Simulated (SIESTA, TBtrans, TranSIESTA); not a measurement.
# Ir(111) with the stacking steps - + - + -: electron transport

Aim: how much does the transmission of Ir(111) with the stacking steps - + - + - hang on the level of theory, and what does each level cost? The current runs along the third cell vector; the first and last atoms are layers of the leads.

Method: PBE, numerical atomic orbitals (DZP), PseudoDojo norm-conserving files converted to PSML; other levels are named step by step, in the first sound run; inputs show where later runs differ, in SIESTA 5.4.2, TranSIESTA 5.4.2 and TBtrans 5.4.2.

Most raw output is cut from this account.

## 1. Set-up

The cell holds 18 atoms: 18 Ir. Cell: a = 2.737 Å, b = 2.737 Å, c = 40.218 Å, α = 90.0°, β = 90.0°, γ = 60.0°. Regions: left electrode layer, 3 atoms (3 Ir); scattering region, 12 atoms (12 Ir); right electrode layer, 3 atoms (3 Ir). The structure's axis is c.

Structure file:

```xyz
18
Lattice="2.7365 0.0000 0.0000 1.3683 2.3699 0.0000 0.0000 0.0000 40.2182" Properties=species:S:1:pos:R:3 pbc="T T T"
Ir    0.0000    0.0000    1.1172
Ir    1.3683    0.7900    3.3515
Ir    2.7365    1.5799    5.5859
Ir    0.0000    0.0000    7.8202
Ir    1.3683    0.7900   10.0546
Ir    2.7365    1.5799   12.2889
Ir    1.3683    0.7900   14.5232
Ir    2.7365    1.5799   16.7576
Ir    1.3683    0.7900   18.9919
Ir    2.7365    1.5799   21.2263
Ir    1.3683    0.7900   23.4606
Ir    2.7365    1.5799   25.6950
Ir    0.0000    0.0000   27.9293
Ir    1.3683    0.7900   30.1637
Ir    2.7365    1.5799   32.3980
Ir    0.0000    0.0000   34.6324
Ir    1.3683    0.7900   36.8667
Ir    2.7365    1.5799   39.1010
```

## 2. One principal layer of the lead

First the electrode alone: a periodic run of one principal layer, saved for the self-energies. Its Fermi level is the reference for all that follows.

The input, ELEC.fdf:

```
SystemLabel ELEC
NumberOfAtoms 3
NumberOfSpecies 1
%block ChemicalSpeciesLabel
  1 77 Ir
%endblock ChemicalSpeciesLabel
LatticeConstant 1.0 Ang
%block LatticeVectors
  2.736503 0.000000 0.000000
  1.368252 2.369881 0.000000
  0.000000 0.000000 6.703037
%endblock LatticeVectors
AtomicCoordinatesFormat Ang
%block AtomicCoordinatesAndAtomicSpecies
  0.000000 0.000000 1.117173 1
  1.368252 0.789960 3.351518 1
  2.736503 1.579921 5.585864 1
%endblock AtomicCoordinatesAndAtomicSpecies
XC.Functional GGA
XC.Authors PBE
PAO.BasisSize DZP
PAO.EnergyShift 0.01 Ry
PAO.SplitNorm 0.15
Mesh.Cutoff 300 Ry
ElectronicTemperature 300 K
Spin non-polarized
MaxSCFIterations 200
SCF.MustConverge true
SCF.DM.Tolerance 0.0001
SCF.H.Tolerance 0.001 eV
SCF.Mixer.Method Pulay
SCF.Mixer.Weight 0.05
SCF.Mixer.History 10
WriteMullikenPop 1
%block kgrid.MonkhorstPack
  10 0 0 0.0
  0 10 0 0.0
  0 0 14 0.0
%endblock kgrid.MonkhorstPack
Diag.ParallelOverK true
TS.HS.Save true
TS.DE.Save true
```

Launch:

```sh
$ OMP_NUM_THREADS=1 mpirun -n 4 siesta ELEC.fdf > dzp.lead.out
```

Elapsed: 16 s, on 4 MPI ranks of Arm Neoverse V1, shared host; peak memory 0.65 GiB.

Numbers from this step:

- free energy: -9397.3442 eV
- Fermi energy: -1.320 eV
- orbitals: 57
- largest coupling past the next principal layer: 0 eV

SIESTA lists orbital radii in bohr. The longest on the lead's atoms, 5.96 bohr, is 3.15 Å, so two such orbitals overlap up to 6.31 Å; the nearest atoms of layers two apart are 9.08 Å apart. The projectors of the pseudopotentials let the Hamiltonian reach a little farther than the overlap.

The open system couples each principal layer to its neighbours alone. The stored Hamiltonian has no element past the next layer.

## 3. Self-consistent junction, 0 V, case PBE, DZP

This step: PBE, numerical atomic orbitals (DZP), PseudoDojo norm-conserving files converted to PSML; open system by non-equilibrium Green functions (TranSIESTA 5.4.2).

The scattering region is made self-consistent with the leads attached; the density comes from a contour in the complex plane, and the charge is free to flow in or out.

The input, DEV.fdf:

```
SystemLabel DEV
NumberOfAtoms 18
NumberOfSpecies 1
%block ChemicalSpeciesLabel
  1 77 Ir
%endblock ChemicalSpeciesLabel
LatticeConstant 1.0 Ang
%block LatticeVectors
  2.736503 0.000000 0.000000
  1.368252 2.369881 0.000000
  0.000000 0.000000 40.218220
%endblock LatticeVectors
AtomicCoordinatesFormat Ang
%block AtomicCoordinatesAndAtomicSpecies
  0.000000 0.000000 1.117173 1
  1.368252 0.789960 3.351518 1
  2.736503 1.579921 5.585864 1
  0.000000 0.000000 7.820209 1
  1.368252 0.789960 10.054555 1
  2.736503 1.579921 12.288900 1
  1.368252 0.789960 14.523246 1
  2.736503 1.579921 16.757592 1
  1.368252 0.789960 18.991937 1
  2.736503 1.579921 21.226283 1
  1.368252 0.789960 23.460628 1
  2.736503 1.579921 25.694974 1
  0.000000 0.000000 27.929319 1
  1.368252 0.789960 30.163665 1
  2.736503 1.579921 32.398010 1
  0.000000 0.000000 34.632356 1
  1.368252 0.789960 36.866701 1
  2.736503 1.579921 39.101047 1
%endblock AtomicCoordinatesAndAtomicSpecies
XC.Functional GGA
XC.Authors PBE
PAO.BasisSize DZP
PAO.EnergyShift 0.01 Ry
PAO.SplitNorm 0.15
Mesh.Cutoff 300 Ry
ElectronicTemperature 300 K
Spin non-polarized
MaxSCFIterations 200
SCF.MustConverge true
SCF.DM.Tolerance 0.002
SCF.H.Tolerance 0.03 eV
TS.SCF.DM.Tolerance 0.0001
TS.SCF.H.Tolerance 2.205e-04 Ry
SCF.Mixer.Method Pulay
SCF.Mixer.Weight 0.05
SCF.Mixer.History 10
WriteMullikenPop 1
%block kgrid.MonkhorstPack
  10 0 0 0.0
  0 10 0 0.0
  0 0 2 0.0
%endblock kgrid.MonkhorstPack
%block TS.Elecs
  Left
  Right
%endblock TS.Elecs
%block TS.Elec.Left
  HS ELEC.TSHS
  DM-init bulk
  chemical-potential Left
  semi-inf-direction -A3
  electrode-position 1
  bulk true
  Eta 0.0001 eV
  Out-of-core true
  tbt.Out-of-core false
%endblock TS.Elec.Left
%block TS.Elec.Right
  HS ELEC.TSHS
  DM-init bulk
  chemical-potential Right
  semi-inf-direction +A3
  electrode-position end -1
  bulk true
  Eta 0.0001 eV
  Out-of-core true
  tbt.Out-of-core false
%endblock TS.Elec.Right
%block TS.ChemPots
  Left
  Right
%endblock TS.ChemPots
%block TS.ChemPot.Left
  mu V/2
  contour.eq
    begin
      C-Left
      T-Left
    end
%endblock TS.ChemPot.Left
%block TS.Contour.C-Left
  part circle
  from -120.0 eV + V/2 to -10 kT + V/2
  points 40
  method g-legendre
%endblock TS.Contour.C-Left
%block TS.Contour.T-Left
  part tail
  from prev to inf
  points 10
  method g-fermi
%endblock TS.Contour.T-Left
%block TS.ChemPot.Right
  mu -V/2
  contour.eq
    begin
      C-Right
      T-Right
    end
%endblock TS.ChemPot.Right
%block TS.Contour.C-Right
  part circle
  from -120.0 eV - V/2 to -10 kT - V/2
  points 40
  method g-legendre
%endblock TS.Contour.C-Right
%block TS.Contour.T-Right
  part tail
  from prev to inf
  points 10
  method g-fermi
%endblock TS.Contour.T-Right
TS.Elecs.Neglect.Principal true
TS.Contours.Eq.Pole 2.5 eV
%block TS.Contours.nEq
  neq
%endblock TS.Contours.nEq
%block TS.Contour.nEq.neq
  part line
  from -|V|/2 - 5 kT to |V|/2 + 5 kT
  delta 0.02 eV
  method mid-rule
%endblock TS.Contour.nEq.neq
Diag.ParallelOverK true
SaveElectrostaticPotential true
DM.UseSaveDM true
SolutionMethod transiesta
TS.Voltage 0 eV
TS.SCF.dQ.Converge false
TS.Contours.nEq.Eta 0.005 eV
```

Launch:

```sh
$ OMP_NUM_THREADS=1 mpirun -n 4 siesta DEV.fdf > dzp.scf0.out
```

The job ended after 3.3 min (4 MPI ranks; peak memory 1 GiB).

This step gave:

```
orbitals                         : 342
excess charge of the open region : 0.00142 e
```

The open region is not held to a fixed charge; it ends 0.0014 electron over neutrality, which is small.

## 4. Transmission at zero bias, case PBE, DZP

This step: PBE, numerical atomic orbitals (DZP), PseudoDojo norm-conserving files converted to PSML; open system by non-equilibrium Green functions (TBtrans 5.4.2).

T(E) comes from the Green function of the saved Hamiltonian with both leads attached, energy by energy.

The input, TBT.fdf:

```
TS.Voltage 0 eV
%block TBT.k
  18 0 0 0.0
  0 18 0 0.0
  0 0 1 0.0
%endblock TBT.k
%block TBT.Contour.line
  from -1.02 eV to 1.02 eV
  delta 0.04 eV
  method mid-rule
%endblock TBT.Contour.line
TBT.T.Bulk true
TBT.DOS.Gf true
TBT.T.Eig 0
TBT.Elecs.Eta 0.0001 eV
%include DEV.fdf
```

Launch:

```sh
$ OMP_NUM_THREADS=1 mpirun -n 4 tbtrans TBT.fdf > dzp.tbt0.out
```

Wall time 58 s (4 MPI ranks); peak memory 0.25 GiB.

This step gave:

- transmission at the Fermi level: 1.307
- open channels of the lead: 1.690
- conductance: 1.309 G₀
- conductance per area: 1.56e15 S/m²

One spin. Transmission against energy, zero at the Fermi level:

energy (eV), transmission and a bar from the least value:
```
   -1.000       0.86 ######
   -0.920       0.91 ########
   -0.800       0.93 #########
   -0.720       0.95 ##########
   -0.640       1.03 #############
   -0.600       0.98 ###########
   -0.520       0.98 ###########
   -0.440       0.99 ############
   -0.320       1.04 ##############
   -0.240       1.08 ###############
   -0.160       1.13 #################
   -0.040       1.29 ########################
    0.000       1.31 #########################
    0.040       1.35 ###########################
    0.160       1.33 ##########################
    0.240       1.33 ##########################
    0.320       1.37 ###########################
    0.440       1.43 ##############################
    0.520       1.33 ##########################
    0.600       1.23 #####################
    0.680       1.32 #########################
    0.720       1.24 ######################
    0.800       1.08 ###############
    0.920       0.83 #####
    1.000       0.71
```

At the mean Fermi level; k in fractions of b1, b2. Transmission by k, the first 40 of 164 rows:

| k1 | k2 | weight | t |
| --- | --- | --- | --- |
| -0.4444 | -2.11e-17 | 0.006173 | 1.404 |
| -0.3889 | 2.81e-19 | 0.006173 | 0.9922 |
| -0.3333 | -1.37e-17 | 0.006173 | 1.986 |
| -0.2778 | 5.55e-18 | 0.006173 | 1.965 |
| -0.2222 | -1.05e-17 | 0.006173 | 1.993 |
| -0.1667 | -6.85e-18 | 0.006173 | 1.996 |
| -0.1111 | -5.27e-18 | 0.006173 | 1.971 |
| -0.05556 | -2.64e-18 | 0.006173 | 1.923 |
| 0 | 0 | 0.003086 | 1.843 |
| 0.5 | 7.10e-18 | 0.003086 | 1.682 |
| -0.4444 | 0.05556 | 0.006173 | 1.035 |
| -0.3889 | 0.05556 | 0.006173 | 0.974 |
| -0.3333 | 0.05556 | 0.006173 | 2.546 |
| -0.2778 | 0.05556 | 0.006173 | 1.704 |
| -0.2222 | 0.05556 | 0.006173 | 1.902 |
| -0.1667 | 0.05556 | 0.006173 | 1.857 |
| -0.1111 | 0.05556 | 0.006173 | 1.887 |
| -0.05556 | 0.05556 | 0.006173 | 1.916 |
| 0 | 0.05556 | 0.006173 | 1.923 |
| 0.05556 | 0.05556 | 0.006173 | 1.923 |
| 0.1111 | 0.05556 | 0.006173 | 1.916 |
| 0.1667 | 0.05556 | 0.006173 | 1.887 |
| 0.2222 | 0.05556 | 0.006173 | 1.857 |
| 0.2778 | 0.05556 | 0.006173 | 1.902 |
| 0.3333 | 0.05556 | 0.006173 | 1.703 |
| 0.3889 | 0.05556 | 0.006173 | 2.546 |
| 0.4444 | 0.05556 | 0.006173 | 0.974 |
| 0.5 | 0.05556 | 0.006173 | 1.035 |
| -0.4444 | 0.1111 | 0.006173 | 0.9902 |
| -0.3889 | 0.1111 | 0.006173 | 0.9344 |
| -0.3333 | 0.1111 | 0.006173 | 1.099 |
| -0.2778 | 0.1111 | 0.006173 | 1.859 |
| -0.2222 | 0.1111 | 0.006173 | 1.087 |
| -0.1667 | 0.1111 | 0.006173 | 1.669 |
| -0.1111 | 0.1111 | 0.006173 | 1.686 |
| -0.05556 | 0.1111 | 0.006173 | 1.887 |
| 0 | 0.1111 | 0.006173 | 1.971 |
| 0.05556 | 0.1111 | 0.006173 | 1.916 |
| 0.1111 | 0.1111 | 0.006173 | 1.971 |
| 0.1667 | 0.1111 | 0.006173 | 1.887 |

Mulliken DOS an atom, one spin over height of the atomic layer and energy from the Fermi level.

Ten even steps from '0' (0.32 states/eV) to '9' (0.96 states/eV), each cell a mean:
```
432111123322
767955976657
977877877899
977888877878
898766789789
778899887667
667899876545
556788765445
335677653223
645666664567
446655664333
223433432222
001211210000
011211211000
001100110000
212222221122
332122123334
322222222334
332222223333
332100123222
100000000111
100000000111
```
Columns: height of the atomic layer (Å) from 7.82 to 32.4; rows upwards: energy from the Fermi level (eV) from -1 to 1.

One spin. The open channels of the lead by energy, zero at the Fermi level:

energy (eV), open channels of the lead and a bar from the least value:
```
   -1.000       1.54 #############
   -0.920       1.48 ###########
   -0.880       1.50 ############
   -0.800       1.50 ############
   -0.720       1.54 #############
   -0.640       1.65 #################
   -0.600       1.63 ################
   -0.520       1.63 ################
   -0.440       1.52 ############
   -0.360       1.52 ############
   -0.320       1.47 ###########
   -0.240       1.45 ##########
   -0.160       1.45 ##########
   -0.120       1.45 ##########
   -0.040       1.58 ##############
    0.000       1.69 ##################
    0.040       1.69 ##################
    0.120       1.75 ####################
    0.160       1.87 ########################
    0.240       1.78 #####################
    0.320       1.71 ###################
    0.360       1.87 ########################
    0.440       1.99 ############################
    0.520       2.04 ##############################
    0.600       1.97 ############################
    0.640       2.02 #############################
    0.720       1.91 ##########################
    0.800       1.75 ####################
    0.880       1.56 ##############
    0.920       1.36 #######
    1.000       1.16
```

One spin; device region. Density of states, device against energy, zero at the Fermi level; read off at these points:

energy (eV), density of states, device (states/eV) and a bar from the least value:
```
   -1.000        4.3 
   -0.920        5.0 ###
   -0.880        4.3 
   -0.800        4.3 
   -0.720        5.5 #####
   -0.640        6.7 ##########
   -0.600        5.7 ######
   -0.520        6.1 ########
   -0.440        6.0 ########
   -0.360        5.0 ###
   -0.320        4.4 
   -0.240        4.9 ###
   -0.160        4.4 #
   -0.120        5.1 ####
   -0.040        6.1 ########
    0.000        7.2 ############
    0.040        6.7 ###########
    0.080        9.4 ######################
    0.120        8.3 #################
    0.160        8.7 ###################
    0.240        7.2 ############
    0.320        9.2 #####################
    0.360        8.3 #################
    0.440        9.4 ######################
    0.520       10.4 ##########################
    0.600       10.3 ##########################
    0.640       10.3 ##########################
    0.720       10.1 #########################
    0.800       10.5 ###########################
    0.840       11.3 ##############################
    0.880        8.8 ###################
    0.920        8.0 ################
    1.000        4.7 ##
```

The conductance is 1.31 G0. By hand: With G0 = 2e²/h = 77.48 µS, G = 1.31 × 77.48 µS = 101 µS, a resistance of 9.86 kΩ a cell. Per area that is a resistance of 6.4e-4 Ω µm², or 0.132 fΩ m² once the contact resistance of the lead's 1.650 channels (thermal mean) is taken off.

## 5. The junction at zero bias, case energy shift 0.02 Ry

This step: PBE, numerical atomic orbitals (DZP), PseudoDojo norm-conserving files converted to PSML; open system by non-equilibrium Green functions (TranSIESTA 5.4.2).

Changed here: energy shift 0.02 Ry. The energy shift sets how far the orbitals reach: a smaller one gives longer tails, which matter for tunnelling. The electrode was run again at this level first.

Changes to DEV.fdf since step 3:

```diff
@@ -36,3 +36,3 @@
 PAO.BasisSize DZP
-PAO.EnergyShift 0.01 Ry
+PAO.EnergyShift 0.02 Ry
 PAO.SplitNorm 0.15
```

Launch:

```sh
$ OMP_NUM_THREADS=1 mpirun -n 4 siesta DEV.fdf > short.scf0.out
```

Elapsed: 3.4 min, on 4 MPI ranks; peak memory 0.94 GiB.

The open region is not held to a fixed charge; it ends 8.7e-4 electron over neutrality, which is small.

## 6. Transmission at zero bias, case energy shift 0.02 Ry

This step: PBE, numerical atomic orbitals (DZP), PseudoDojo norm-conserving files converted to PSML; open system by non-equilibrium Green functions (TBtrans 5.4.2).

TBT.fdf is that of step 4.

Launch:

```sh
$ OMP_NUM_THREADS=1 mpirun -n 4 tbtrans TBT.fdf > short.tbt0.out
```

The job ended after 57 s (4 MPI ranks; peak memory 0.19 GiB).

One spin. Table of transmission by energy, zero at the Fermi level:

energy (eV), transmission and a bar from the least value:
```
   -1.000       0.85 ######
   -0.920       0.89 ########
   -0.880       0.91 ########
   -0.800       0.93 #########
   -0.720       0.96 ##########
   -0.640       1.02 #############
   -0.600       0.97 ###########
   -0.520       0.97 ##########
   -0.440       0.95 ##########
   -0.360       1.04 #############
   -0.320       1.04 ##############
   -0.240       1.09 ################
   -0.160       1.12 #################
   -0.120       1.14 ##################
   -0.040       1.27 #######################
    0.000       1.31 #########################
    0.040       1.35 ##########################
    0.120       1.34 ##########################
    0.160       1.33 #########################
    0.240       1.33 ##########################
    0.320       1.40 ############################
    0.360       1.38 ############################
    0.440       1.44 ##############################
    0.520       1.36 ###########################
    0.600       1.25 ######################
    0.640       1.28 #######################
    0.680       1.31 #########################
    0.720       1.23 ######################
    0.800       1.07 ###############
    0.880       0.90 ########
    0.920       0.83 #####
    1.000       0.71
```

The conductance is 1.31 G0, within 0.5 % of that of the case PBE, DZP. Per area that is a resistance of 6.4e-4 Ω µm², or 0.132 fΩ m² once the contact resistance of the lead's 1.642 channels (thermal mean) is taken off.

## 7. Self-consistent junction, 0 V, case periodic cell

This step: PBE, numerical atomic orbitals (DZP), PseudoDojo norm-conserving files converted to PSML; periodic run of the junction (SIESTA 5.4.2).

Changed here: periodic cell. A periodic run needs no contour and no self-energies in its cycle; at zero bias it agrees with the open one where the leads screen well.

Changes to DEV.fdf since step 5:

```diff
@@ -36,3 +36,3 @@
 PAO.BasisSize DZP
-PAO.EnergyShift 0.02 Ry
+PAO.EnergyShift 0.01 Ry
 PAO.SplitNorm 0.15
@@ -43,6 +43,4 @@
 SCF.MustConverge true
-SCF.DM.Tolerance 0.002
-SCF.H.Tolerance 0.03 eV
-TS.SCF.DM.Tolerance 0.0001
-TS.SCF.H.Tolerance 2.205e-04 Ry
+SCF.DM.Tolerance 0.0001
+SCF.H.Tolerance 0.001 eV
 SCF.Mixer.Method Pulay
@@ -140,5 +138,3 @@
 DM.UseSaveDM true
-SolutionMethod transiesta
-TS.Voltage 0 eV
-TS.SCF.dQ.Converge false
-TS.Contours.nEq.Eta 0.005 eV
+SolutionMethod diagon
+TS.HS.Save true
```

Launch:

```sh
$ OMP_NUM_THREADS=1 mpirun -n 4 siesta DEV.fdf > periodic.scf0.out
```

Wall time 3 min (4 MPI ranks); peak memory 1 GiB.

Counted from each run's Fermi level, the end layer's on-site energies lie 0.0059 eV from those of the bulk electrode, a small step on average.

## 8. Transmission at zero bias, case periodic cell

This step: PBE, numerical atomic orbitals (DZP), PseudoDojo norm-conserving files converted to PSML; Hamiltonian of the periodic cell between leads' self-energies (TBtrans 5.4.2).

Changes to TBT.fdf since step 6:

```diff
@@ -1,2 +1,3 @@
 TS.Voltage 0 eV
+TBT.HS DEV.TSHS
 %block TBT.k
```

Launch:

```sh
$ OMP_NUM_THREADS=1 mpirun -n 4 tbtrans TBT.fdf > periodic.tbt0.out
```

It took 58 s on 4 MPI ranks; peak memory 0.25 GiB.

One spin. Table of transmission by energy, zero at the Fermi level:

| energy (eV) | transmission |
| --- | --- |
| -1.000 | 0.865 |
| -0.920 | 0.905 |
| -0.880 | 0.918 |
| -0.800 | 0.932 |
| -0.720 | 0.953 |
| -0.640 | 1.04 |
| -0.600 | 0.981 |
| -0.520 | 0.973 |
| -0.440 | 0.988 |
| -0.360 | 1.05 |
| -0.320 | 1.04 |
| -0.240 | 1.08 |
| -0.160 | 1.13 |
| -0.120 | 1.15 |
| -0.040 | 1.29 |
| 0.000 | 1.30 |
| 0.040 | 1.35 |
| 0.120 | 1.34 |
| 0.160 | 1.33 |
| 0.240 | 1.33 |
| 0.320 | 1.36 |
| 0.360 | 1.39 |
| 0.440 | 1.43 |
| 0.520 | 1.34 |
| 0.600 | 1.22 |
| 0.640 | 1.28 |
| 0.680 | 1.32 |
| 0.720 | 1.25 |
| 0.800 | 1.09 |
| 0.880 | 0.918 |
| 0.920 | 0.837 |
| 1.000 | 0.715 |

The conductance is 1.31 G0, within 0.5 % of that of the case PBE, DZP. Per area that is a resistance of 6.4e-4 Ω µm², or 0.133 fΩ m² once the contact resistance of the lead's 1.650 channels (thermal mean) is taken off.

## 9. Self-consistent junction, 0 V, case two zetas on s and p semicore shells

This step: PBE, numerical atomic orbitals (DZP), PseudoDojo norm-conserving files converted to PSML; open system by non-equilibrium Green functions (TranSIESTA 5.4.2).

Changed here: two zetas on s and p semicore shells. A second zeta on the semicore shells lowers the energy and can shift d bands. The electrode was run again at this level first.

Changes to DEV.fdf since step 7:

```diff
@@ -43,4 +43,6 @@
 SCF.MustConverge true
-SCF.DM.Tolerance 0.0001
-SCF.H.Tolerance 0.001 eV
+SCF.DM.Tolerance 0.002
+SCF.H.Tolerance 0.03 eV
+TS.SCF.DM.Tolerance 0.0001
+TS.SCF.H.Tolerance 2.205e-04 Ry
 SCF.Mixer.Method Pulay
@@ -49,2 +51,13 @@
 WriteMullikenPop 1
+%block PAO.Basis
+Ir 4
+  n=5 0 2
+    0.0 0.0
+  n=6 0 2 P 1
+    0.0 0.0
+  n=5 1 2
+    0.0 0.0
+  n=5 2 2
+    0.0 0.0
+%endblock PAO.Basis
 %block kgrid.MonkhorstPack
@@ -138,3 +151,5 @@
 DM.UseSaveDM true
-SolutionMethod diagon
-TS.HS.Save true
+SolutionMethod transiesta
+TS.Voltage 0 eV
+TS.SCF.dQ.Converge false
+TS.Contours.nEq.Eta 0.005 eV
```

Launch:

```sh
$ OMP_NUM_THREADS=1 mpirun -n 4 siesta DEV.fdf > semicore.scf0.out
```

Elapsed: 5.6 min, on 4 MPI ranks; peak memory 1.1 GiB.

The open region is not held to a fixed charge; it ends 0.0012 electron over neutrality, which is small.

(Continued in part 2 of 2.)

[Logs are printed without paths, hosts, clocks, repeated set-up lines and the standing remarks that a program may print on its own settings, such as how far it seeks lower states.]

[Hosts, paths, dates, database ids (printed as entryN), source tags and the programs' standing remarks are cut or masked in the printed files.]
